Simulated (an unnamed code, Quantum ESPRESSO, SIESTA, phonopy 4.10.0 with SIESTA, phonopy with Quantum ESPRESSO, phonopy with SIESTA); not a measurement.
# SrBe (Pm-3m): what a setting does to phonons from forces, part 3 of 3

Wanted: convergence of finite-displacement phonons of SrBe (Pm-3m).

Quantum ESPRESSO 7.5; DFT LDA, plane waves, GBRV ultrasoft pseudopotentials (first level; the others are named where they enter).

So far, highest optical zone-centre mode (no LO-TO term) (cm⁻¹): step 5 (force constants by phonopy, Quantum ESPRESSO LDA (own cell)) 305; step 7 (from forces to phonons, smearing 0.1 eV) 517; step 10 (from forces to phonons, smearing 0.02 eV) 517; step 13 (force constants by phonopy, smearing 0.05 eV) 517; step 16 (from forces to phonons, smearing 0.2 eV) 517.

The structure was built from a prototype and need not be the compound's stable phase.

### Step 18. Forces on displaced atoms, smearing 0.4 eV

Level of this step: DFT LDA, numerical atomic orbitals (DZ), PseudoDojo norm-conserving pseudopotentials converted to PSML (SIESTA).

Input file forces.py:

```python
import os
import numpy as np
from ase.io import read, write
from ase.units import Rydberg
from ase.calculators.siesta import Siesta
from ase.calculators.siesta.parameters import Species
from glob import glob

def calculator(label):
    return Siesta(label='siesta', directory=label, command='mpirun -n 2 siesta < PREFIX.fdf > PREFIX.out', xc='PW92', basis_set='DZ',
                  energy_shift=0.02 * Rydberg, mesh_cutoff=800 * Rydberg, spin='non-polarized', pseudo_path=os.path.abspath('pseudo'), symlink_pseudos=True,
                  species=[Species(symbol=e, basis_set='DZ', pseudopotential=e + '.psml') for e in ['Sr', 'Be']],
                  fdf_arguments={'kgrid.MonkhorstPack': ['12 0 0 0.0', '0 12 0 0.0', '0 0 12 0.0'], 'SCF.DM.Tolerance': 1e-6, 'MaxSCFIterations': 200, 'SCF.MustConverge': True,
                                 'ElectronicTemperature': '0.4 eV', 'SCF.Mixer.Weight': 0.2, 'SCF.Mixer.History': 8, 'Diag.ParallelOverK': True, 'PAO.Polarization.NonPerturbative': True,
                                 'Grid.CellSampling': ['0.5 0.5 0.0', '0.5 0.0 0.5', '0.0 0.5 0.5']})

forces = []
for name in sorted(glob('POSCAR-*')):
    atoms = read(name, format='vasp')
    atoms.calc = calculator(name.replace('POSCAR', 'disp'))
    forces.append(atoms.get_forces())
    print(name, 'energy', round(atoms.get_potential_energy(), 6), 'eV  largest force', round(float(abs(forces[-1]).max()), 5), 'eV/A', flush=True)
np.save('forces.npy', np.array(forces))
```

Input file POSCAR:

```
Sr Be
 1.0000000000000000
     3.6470577999999998    0.0000000000000000    0.0000000000000000
     0.0000000000000000    3.6470577999999998    0.0000000000000000
     0.0000000000000000    0.0000000000000000    3.6470577999999998
 Sr  Be 
   1   1
Direct
  0.5000000000000000  0.5000000000000000  0.5000000000000000
  0.0000000000000000  0.0000000000000000  0.0000000000000000
```

Input file displace.py:

```python
import phonopy
from phonopy.interface.calculator import read_crystal_structure, write_supercells_with_displacements

cell, info = read_crystal_structure('POSCAR', interface_mode='vasp')
ph = phonopy.Phonopy(cell, supercell_matrix=[1, 1, 1], primitive_matrix='P')
ph.generate_displacements(distance=0.02)
write_supercells_with_displacements('vasp', ph.supercell, ph.supercells_with_displacements)
ph.save('phonopy_disp.yaml')
print(len(ph.supercells_with_displacements), 'displaced supercells of', len(ph.supercell), 'atoms')
```

Started as:

```console
python displace.py
python forces.py
```

What it wrote:

```text
POSCAR-001 energy -1297.100196 eV  largest force 0.161 eV/A
POSCAR-002 energy -1297.100192 eV  largest force 0.16045 eV/A
```

The largest force component is 0.16 eV/Å.

### Step 19. From forces to phonons, smearing 0.4 eV

Input file phonons.py:

```python
import numpy as np
import phonopy

ph = phonopy.load('phonopy_disp.yaml', produce_fc=False, is_nac=False)
f = np.load('forces.npy')
ph.forces = f - f.mean(axis=1, keepdims=True)
ph.produce_force_constants()
ph.symmetrize_force_constants()
ph.run_qpoints([[0, 0, 0]])
print('THz', np.round(ph.qpoints.frequencies[0], 3))
ph.set_irreps([0, 0, 0], degeneracy_tolerance=0.05)
ph.show_irreps()
```

Started as:

```console
python phonons.py
```

What it wrote:

```text
THz [-0.    -0.     0.    15.493 15.493 15.493]

-------------------------------
  Irreducible representations
-------------------------------
q-point: [0. 0. 0.]
Point group: m-3m
Point group at q-point: m-3m

Original rotation matrices:

     1         2         3         4         5         6
 --------  --------  --------  --------  --------  --------
  1  0  0  -1  0  0   0 -1  0   0  1  0  -1  0  0   1  0  0
  0  1  0   0 -1  0   1  0  0  -1  0  0   0 -1  0   0  1  0
  0  0  1   0  0 -1   0  0  1   0  0 -1   0  0  1   0  0 -1

     7         8         9        10        11        12
 --------  --------  --------  --------  --------  --------
[...]
13        14        15        16        17        18
 --------  --------  --------  --------  --------  --------
[...]
37        38        39        40        41        42
[...]
43        44        45        46        47        48
[...]
Transformation matrix:

 1.000  0.000  0.000
 0.000  1.000  0.000
 0.000  0.000  1.000

[...]
C4        S4       C4^2       sgh       C2        sgd
[...]
C4^2       sgh       C2        sgd       C3        S6
[...]
C2        sgd       C3        S6        C4        S4
[...]
C3        S6        C2        sgd       C3        S6
[...]
C4        S4        C3        S6        C4        S4
[...]
C3        S6        C2        sgd       C3        S6
 --------  --------  --------  --------  --------  --------
[...]
C2        sgd       C3        S6        C4        S4
 --------  --------  --------  --------  --------  --------
[...]
0  0 -1   0  0  1   0  0 -1   0  0  1   0  0 -1   0  0  1
  0 -1  0   0  1  0  -1  0  0   1  0  0   0  1  0   0 -1  0

Character table:

  1 (  -0.000): T1u
    ( 3,   0.0) ( 3, 180.0) ( 1,   0.0) ( 1, 180.0) ( 1, 180.0) ( 1,   0.0)
    ( 1,   0.0) ( 1, 180.0) ( 1, 180.0) ( 1,   0.0) ( 1, 180.0) ( 1,   0.0)
    ( 1, 180.0) ( 1,   0.0) ( 1, 180.0) ( 1,   0.0) ( 0,   0.0) ( 0,   0.0)
[...]
4 (  15.493): T1u
[...]
( 0,   0.0) ( 0,   0.0) ( 1, 180.0) ( 1,   0.0) ( 0,   0.0) ( 0,   0.0)
    ( 1, 180.0) ( 1,   0.0) ( 0,   0.0) ( 0,   0.0) ( 1,   0.0) ( 1, 180.0)
```

The highest optical mode goes from 305 cm⁻¹ in the first run to 517 cm⁻¹ in the same cell.

### Step 20. Side by side: Quantum ESPRESSO LDA GBRV ultrasoft 45 (own cell) and SIESTA LDA DZ, width 0.4 eV

Worked out from the results:

```
root-mean-square difference : 212.0 cm⁻¹
largest difference          : 212.0 cm⁻¹
```

Optical modes, paired by symmetry label. Frequencies side by side, by row:

```
q (reciprocal lattice)  mode  Quantum ESPRESSO LDA GBRV ultrasoft 45 (own cell) (cm⁻¹)  SIESTA LDA DZ, width 0.4 eV (cm⁻¹)
                 0 0 0     4                                                     304.8                               516.8
                 0 0 0     5                                                     304.8                               516.8
                 0 0 0     6                                                     304.8                               516.8
```

The largest difference on the solved modes is 212.0 cm⁻¹, 70 % of the first level's highest frequency, on a mode that goes from 305 to 517 cm⁻¹.

### Step 21. All levels side by side

Results are set side by side.

Optical modes at the zone centre, no LO-TO term. Levels:

```
                                            level  volume (Å³/atom)  highest (cm⁻¹)  median (cm⁻¹)  lowest optical (cm⁻¹)  imaginary modes
Quantum ESPRESSO LDA GBRV ultrasoft 45 (own cell)             24.25           304.8          304.8                  304.8                0
                      SIESTA LDA DZ, width 0.1 eV             24.25           516.9          516.9                  516.9                0
                     SIESTA LDA DZ, width 0.02 eV             24.25           516.9          516.9                  516.9                0
                     SIESTA LDA DZ, width 0.05 eV             24.25           516.9          516.9                  516.9                0
                      SIESTA LDA DZ, width 0.2 eV             24.25           516.9          516.9                  516.9                0
                      SIESTA LDA DZ, width 0.4 eV             24.25           516.8          516.8                  516.8                0
```

The highest mode spans 304.8 to 516.9 cm⁻¹ over the rows.

### Step 22. Summary of results

* space group after relaxation: Pm-3m
* highest and lowest optical mode, Quantum ESPRESSO LDA GBRV ultrasoft 45 (own cell): 305 and 305 cm⁻¹
* highest and lowest optical mode, SIESTA LDA DZ, width 0.1 eV: 517 and 517 cm⁻¹
* highest and lowest optical mode, SIESTA LDA DZ, width 0.02 eV: 517 and 517 cm⁻¹
* highest and lowest optical mode, SIESTA LDA DZ, width 0.05 eV: 517 and 517 cm⁻¹
* highest and lowest optical mode, SIESTA LDA DZ, width 0.2 eV: 517 and 517 cm⁻¹
* highest and lowest optical mode, SIESTA LDA DZ, width 0.4 eV: 517 and 517 cm⁻¹
* highest optical zone-centre mode (no LO-TO term) (first level): 304.8 cm⁻¹

What this shows: Beside width 0.1 eV, width 0.02 eV, width 0.05 eV, width 0.2 eV and width 0.4 eV hold all modes within the tolerance of 3 cm⁻¹, so every setting tried is enough at that level. Against the plane-wave reference width 0.1 eV misses by 70 % of its highest frequency (root mean square), an offset that the series doesn't resolve (program, basis, potentials). With Quantum ESPRESSO LDA the optical modes of SrBe at the zone centre lie at 305 cm⁻¹, so it is stable at Γ. No row of the table has an imaginary mode at the zone centre; other wavevectors were not solved. All members share one cell. These are harmonic frequencies at zero temperature: anharmonic shifts and linewidths and thermal expansion are left out. In a metal the frequencies hang on the k mesh and the smearing, most of all near Kohn anomalies. The unnamed code's run uses PAW files made for PBE under another functional. The structure is a hypothetical one, built on a prototype.

[Host names and launcher messages were left out of these logs when they were recorded.]

[Logs are printed without paths, hosts, clocks, repeated set-up lines and the standing remarks that a program may print on its own settings, such as how far it seeks lower states.]

[Hosts, paths, dates, database ids (printed as entryN), source tags and the programs' standing remarks are cut or masked in the printed files.]
